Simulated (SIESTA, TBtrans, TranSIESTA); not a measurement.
# Green-function transport: biphenyldithiolate between adatoms on two Al(111) faces, 3 x 3 cell, first of a series, part 2 of 2

Aim: the trend of the conductance over a series that starts from biphenyldithiolate between adatoms on two Al(111) faces, 3 x 3 cell. The current runs along the third cell vector; the first and last atoms are layers of the leads.

SIESTA 5.4.2 and TBtrans 5.4.2; PBE, numerical atomic orbitals (SZP), PseudoDojo norm-conserving files converted to PSML; Green functions with half-infinite leads (the session's first sound run).

So far, conductance (G₀): step 4 (T(E) at 0 V, case twist 0°) 0.0113; step 6 (case twist 30°) 0.00638; step 8 (biphenyldithiolate between adatoms on two Al(111) faces, 3 x 3 …) 0.00193.

## Step 9: Self-consistent junction, 0 V, case twist 85°

This step: PBE, numerical atomic orbitals (SZP), PseudoDojo norm-conserving files converted to PSML; periodic run of the junction (SIESTA 5.4.2).

System of this step: biphenyldithiolate between adatoms on two Al(111) faces, 3 x 3 cell. The cell holds 96 atoms: 74 Al, 2 S, 12 C and 8 H. Cell: a = 8.570 Å, b = 8.570 Å, c = 34.159 Å, α = 90.0°, β = 90.0°, γ = 60.0°. Regions: left electrode layer, 27 atoms (27 Al); scattering region, 42 atoms (20 Al, 2 S, 12 C and 8 H); right electrode layer, 27 atoms (27 Al). The structure's axis is c.

Changed here: twist 85°.

Contents of DEV.fdf:

```
SystemLabel DEV
NumberOfAtoms 96
NumberOfSpecies 4
%block ChemicalSpeciesLabel
  1 13 Al
  2 16 S
  3 6 C
  4 1 H
%endblock ChemicalSpeciesLabel
LatticeConstant 1.0 Ang
%block LatticeVectors
  8.570134 0.000000 0.000000
  4.285067 7.421954 0.000000
  0.000000 0.000000 34.158694
%endblock LatticeVectors
AtomicCoordinatesFormat Ang
%block AtomicCoordinatesAndAtomicSpecies
  0.000000 0.000000 1.166248 1
  1.428356 2.473985 1.166248 1
  2.856711 4.947969 1.166248 1
  2.856711 0.000000 1.166248 1
  4.285067 2.473985 1.166248 1
  5.713423 4.947969 1.166248 1
  5.713423 0.000000 1.166248 1
  7.141778 2.473985 1.166248 1
  8.570134 4.947969 1.166248 1
  1.428356 0.824662 3.498743 1
  2.856711 3.298646 3.498743 1
  4.285067 5.772631 3.498743 1
  4.285067 0.824662 3.498743 1
  5.713423 3.298646 3.498743 1
  7.141778 5.772631 3.498743 1
  7.141778 0.824662 3.498743 1
  8.570134 3.298646 3.498743 1
  9.998490 5.772631 3.498743 1
  2.856711 1.649323 5.831238 1
  4.285067 4.123308 5.831238 1
  5.713423 6.597292 5.831238 1
  5.713423 1.649323 5.831238 1
  7.141778 4.123308 5.831238 1
  8.570134 6.597292 5.831238 1
  8.570134 1.649323 5.831238 1
  9.998490 4.123308 5.831238 1
  11.426846 6.597292 5.831238 1
  4.285067 2.473985 7.930483 1
  4.858605 1.024740 9.483106 2
  5.016132 1.296395 11.233436 3
[... 60 atom lines left out ...]
  5.713423 1.649323 32.992447 1
  7.141778 4.123308 32.992447 1
  8.570134 6.597292 32.992447 1
  8.570134 1.649323 32.992447 1
  9.998490 4.123308 32.992447 1
  11.426846 6.597292 32.992447 1
%endblock AtomicCoordinatesAndAtomicSpecies
XC.Functional GGA
XC.Authors PBE
PAO.BasisSize SZP
PAO.EnergyShift 0.01 Ry
PAO.SplitNorm 0.15
Mesh.Cutoff 250 Ry
ElectronicTemperature 300 K
Spin non-polarized
MaxSCFIterations 200
SCF.MustConverge true
SCF.DM.Tolerance 0.0001
SCF.H.Tolerance 0.001 eV
SCF.Mixer.Method Pulay
SCF.Mixer.Weight 0.05
SCF.Mixer.History 10
WriteMullikenPop 1
%block kgrid.MonkhorstPack
  4 0 0 0.0
  0 4 0 0.0
  0 0 2 0.0
%endblock kgrid.MonkhorstPack
%block TS.Elecs
  Left
  Right
%endblock TS.Elecs
%block TS.Elec.Left
  HS ELEC.TSHS
  chemical-potential Left
  semi-inf-direction -A3
  electrode-position 1
  bulk false
  Eta 0.0001 eV
  Out-of-core true
  tbt.Out-of-core false
%endblock TS.Elec.Left
%block TS.Elec.Right
  HS ELEC.TSHS
  chemical-potential Right
  semi-inf-direction +A3
  electrode-position end -1
  bulk false
  Eta 0.0001 eV
  Out-of-core true
  tbt.Out-of-core false
%endblock TS.Elec.Right
%block TS.ChemPots
  Left
  Right
%endblock TS.ChemPots
%block TS.ChemPot.Left
  mu V/2
  contour.eq
    begin
      C-Left
      T-Left
    end
%endblock TS.ChemPot.Left
%block TS.Contour.C-Left
  part circle
  from -40.0 eV + V/2 to -10 kT + V/2
  points 25
  method g-legendre
%endblock TS.Contour.C-Left
%block TS.Contour.T-Left
  part tail
  from prev to inf
  points 10
  method g-fermi
%endblock TS.Contour.T-Left
%block TS.ChemPot.Right
  mu -V/2
  contour.eq
    begin
      C-Right
      T-Right
    end
%endblock TS.ChemPot.Right
%block TS.Contour.C-Right
  part circle
  from -40.0 eV - V/2 to -10 kT - V/2
  points 25
  method g-legendre
%endblock TS.Contour.C-Right
%block TS.Contour.T-Right
  part tail
  from prev to inf
  points 10
  method g-fermi
%endblock TS.Contour.T-Right
TS.Elecs.Neglect.Principal true
TS.Contours.Eq.Pole 2.5 eV
%block TS.Contours.nEq
  neq
%endblock TS.Contours.nEq
%block TS.Contour.nEq.neq
  part line
  from -|V|/2 - 5 kT to |V|/2 + 5 kT
  delta 0.02 eV
  method mid-rule
%endblock TS.Contour.nEq.neq
SaveElectrostaticPotential true
DM.UseSaveDM true
SolutionMethod diagon
TS.HS.Save true
```

Atom lines that are left out differ too.

The run is started by

```bash
OMP_NUM_THREADS=1 mpirun -n 4 siesta DEV.fdf > s3.scf0.out
```

Elapsed: 7.1 min, on 4 MPI ranks of Arm Neoverse V2, shared host; peak memory 2.1 GiB.

The largest force on an atom between the electrode layers is 2.4 eV/Å, so this geometry lies well off its minimum at this level.

## Step 10: T(E) at 0 V, case twist 85°

This step: PBE, numerical atomic orbitals (SZP), PseudoDojo norm-conserving files converted to PSML; Hamiltonian of the periodic cell between leads' self-energies (TBtrans 5.4.2).

Contents of TBT.fdf:

```
TS.Voltage 0 eV
TBT.HS DEV.TSHS
%block TBT.k
  4 0 0 0.0
  0 4 0 0.0
  0 0 1 0.0
%endblock TBT.k
%block TBT.Contour.line
  from -1.02 eV to 1.02 eV
  delta 0.04 eV
  method mid-rule
%endblock TBT.Contour.line
TBT.T.Bulk true
TBT.DOS.Gf true
TBT.T.Eig 3
TBT.Elecs.Eta 0.0001 eV
%include DEV.fdf
```

The run is started by

```bash
OMP_NUM_THREADS=1 mpirun -n 4 tbtrans TBT.fdf > s3.tbt0.out
```

The job ended after 3.1 min (4 MPI ranks; peak memory 0.4 GiB).

One spin. Table of transmission by energy, zero at the Fermi level:

energy (eV), transmission and a bar from the least value:
```
   -1.000    0.00070 ##############################
   -0.920    0.00059 ########################
   -0.800    0.00049 ##################
   -0.720    0.00042 ###############
   -0.600    0.00031 #########
   -0.520    0.00028 #######
   -0.440    0.00028 #######
   -0.320    0.00018 ##
   -0.240    0.00018 ##
   -0.160    0.00019 ##
   -0.080    0.00026 ######
   -0.040    0.00017 #
    0.000    0.00015 
    0.040    0.00015 
    0.160    0.00017 #
    0.240    0.00019 ##
    0.320    0.00022 ####
    0.440    0.00016 #
    0.520    0.00016 #
    0.600    0.00019 ##
    0.720    0.00023 ####
    0.800    0.00025 ######
    0.920    0.00028 #######
    1.000    0.00032 #########
```

The conductance is 1.7e-4 G0, 0.015 times that of the case twist 0°. The largest eigenchannels at the Fermi level pass 1.4e-4 and 8.9e-6 (means over the transverse mesh).

## Step 11: Comparing the runs

Results by setting:

```tsv
case	conductance (G₀)
twist 0°	0.01126
twist 30°	0.006378
twist 60°	0.001930
twist 85°	1.65e-4
```

The runs together. The transmission by energy, zero at the Fermi level:

```tsv
energy (eV)	twist 0°	twist 30°	twist 60°	twist 85°
-1.000	0.0625	0.0392	0.0108	7.0e-4
-0.920	0.0484	0.0296	0.00836	5.9e-4
-0.800	0.0377	0.0217	0.00623	4.9e-4
-0.680	0.0297	0.0161	0.00461	3.9e-4
-0.600	0.0231	0.0126	0.00364	3.1e-4
-0.520	0.0187	0.0107	0.00318	2.8e-4
-0.400	0.0208	0.0107	0.00281	2.3e-4
-0.280	0.0114	0.00699	0.00213	1.8e-4
-0.200	0.0117	0.00706	0.00215	1.8e-4
-0.120	0.0145	0.00840	0.00257	2.2e-4
-0.080	0.0189	0.0103	0.00321	2.6e-4
0.000	0.0101	0.00581	0.00175	1.5e-4
0.120	0.0114	0.00652	0.00194	1.6e-4
0.200	0.0131	0.00757	0.00227	1.8e-4
0.280	0.0147	0.00842	0.00252	2.0e-4
0.320	0.0167	0.00936	0.00280	2.2e-4
0.400	0.0139	0.00797	0.00234	1.8e-4
0.520	0.0145	0.00878	0.00257	1.6e-4
0.600	0.0181	0.0105	0.00298	1.9e-4
0.680	0.0219	0.0125	0.00348	2.2e-4
0.800	0.0285	0.0156	0.00421	2.5e-4
0.920	0.0372	0.0196	0.00502	2.8e-4
1.000	0.0484	0.0246	0.00604	3.2e-4
```

## Step 12: The series

This step: conductance over a series of junctions (SIESTA post-processed).

The members are gathered to read the trend.

Conductance against twist:

```tsv
twist (degrees)	conductance (G0 = 2e²/h, a cell)
0.0	0.0113
30.0	0.00638
60.0	0.00193
85.0	1.7e-4
```

## Step 13: What came out

```yaml
conductance_twist_0: 0.0113 G₀
conductance_twist_85: 1.7e-4 G₀
```

The conductance goes from 0.0113 to 1.7e-4 G0 as the twist goes from 0 to 85 degrees, falling at every step. The geometry stands as built, unrelaxed; at zero bias the first case bears forces up to 2.4 eV/Å on atoms away from the electrode layers. Semilocal functionals misplace molecular levels, as a rule towards the Fermi level. The lower face lies in the electrode layer itself, so the junction's own Hamiltonian is kept there and the leads enter by their self-energies alone. In the case twist 0° T(E) doesn't run one way near the Fermi level; it lies from 0.010 to 0.019 within 0.08 eV. The transverse mesh and the energy step were not refined, so the conductance is not shown to be converged. Of the session's 16 records, 6 are not shown: repeated electrode runs and relaxations, cycles of the same form as earlier ones, some side tests of settings, or summaries that rest on unsound runs.

[Logs are printed without paths, hosts, clocks, repeated set-up lines and the standing remarks that a program may print on its own settings, such as how far it seeks lower states.]

[Hosts, paths, dates, database ids (printed as entryN), source tags and the programs' standing remarks are cut or masked in the printed files.]
